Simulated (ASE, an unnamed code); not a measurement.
**What do other settings change for Be(0001)/Al(111) interface (148 atoms)?**

The cell holds 148 atoms: 100 Be and 48 Al. Its edges and angles: a = 11.443 Å, b = 11.443 Å, c = 24.142 Å, α = 90.0°, β = 90.0°, γ = 120.0°. It derives from Be and Al. Hcp Be(0001), 2 repeat layers, 25 surface cells, strained +0.11 and +0.11 %; fcc Al(111), 3 layers, 16 cells, -0.11 and -0.11 %; outer planes 2.09 Å apart, 12 Å of vacuum above; not relaxed, displaced by a Gaussian of 0.02 Å. Regions: Be, 100 atoms (100 Be); Al, 48 atoms (48 Al). Vacuum lies along c.

Geometry: as built.

Reference run: Kohn-Sham DFT, PBE, PAW (set soft_2), plane waves (unnamed code), cutoff 420 eV, k-mesh 2×2×1, methfessel-paxton smearing of 0.15 eV.

| Property | Result |
| --- | --- |
| r.m.s. force component | 0.3798 eV/Å |
| spacing of highest filled and lowest empty level | 0.0726 eV |
| SCF cycles | 10 |
| time | 2.1 min on 4 threads of Intel Xeon Platinum 8488C (Sapphire Rapids), shared host |

**Question.** The same geometry is run again with each of these changes. How far do the results move, and how long does each run take?
- k-mesh 3×3×1
- dispersion D3(BJ)+ATM
- accuracy high
- cutoff 300 eV
- cutoff 250 eV
- isolated slab (cell lengthened by the program)

Each row is set against the plane-wave reference (Kohn-Sham DFT, PBE, PAW (set soft_2), plane waves; r.m.s. force component 0.380 eV/Å). Energies are set beside the reference only for runs with its functional, potentials and electron count. Times are for 4 threads of Intel Xeon Platinum 8488C (Sapphire Rapids), shared host. The reference's time includes ELF and grids, which some other runs skip.

```
                                           run  Δ force, r.m.s. (meV/Å)  share of r.m.s. force (%)  Δ energy (meV/atom)  cycles     time  host memory (GiB)
                                     reference                        -                          -                    -      10  2.1 min                6.6
                                  k-mesh 3×3×1                     59.9                       15.8                -5.29       9  4.1 min                6.2
                         dispersion D3(BJ)+ATM                     35.1                       9.23                    -      10  1.9 min                6.6
                                 accuracy high                    0.003                     8.0e-4                    0      10  2.2 min                6.8
                                 cutoff 300 eV                     5.01                       1.32                 12.4      10     67 s                6.6
                                 cutoff 250 eV                     19.9                       5.24                 50.1      11     58 s                5.3
isolated slab (cell lengthened by the program)                     1.19                      0.314                0.367      12  7.3 min                7.4
```

The change to dispersion D3(BJ)+ATM moves the forces by 35 meV/Å r.m.s. (9.2 %). Among numerical settings the force difference runs from 0.003 meV/Å (accuracy high) to 60 meV/Å (k-mesh 3×3×1). The tighter setting k-mesh 3×3×1 moves forces by 16 %, so the reference isn't converged in that respect. The slab bears a dipole and has periodic images along its normal, so a spurious field crosses the vacuum.

[Logs are printed without paths, hosts, clocks, repeated set-up lines and the standing remarks that a program may print on its own settings, such as how far it seeks lower states.]

[Hosts, paths, dates, database ids (printed as entryN), source tags and the programs' standing remarks are cut or masked in the printed files.]
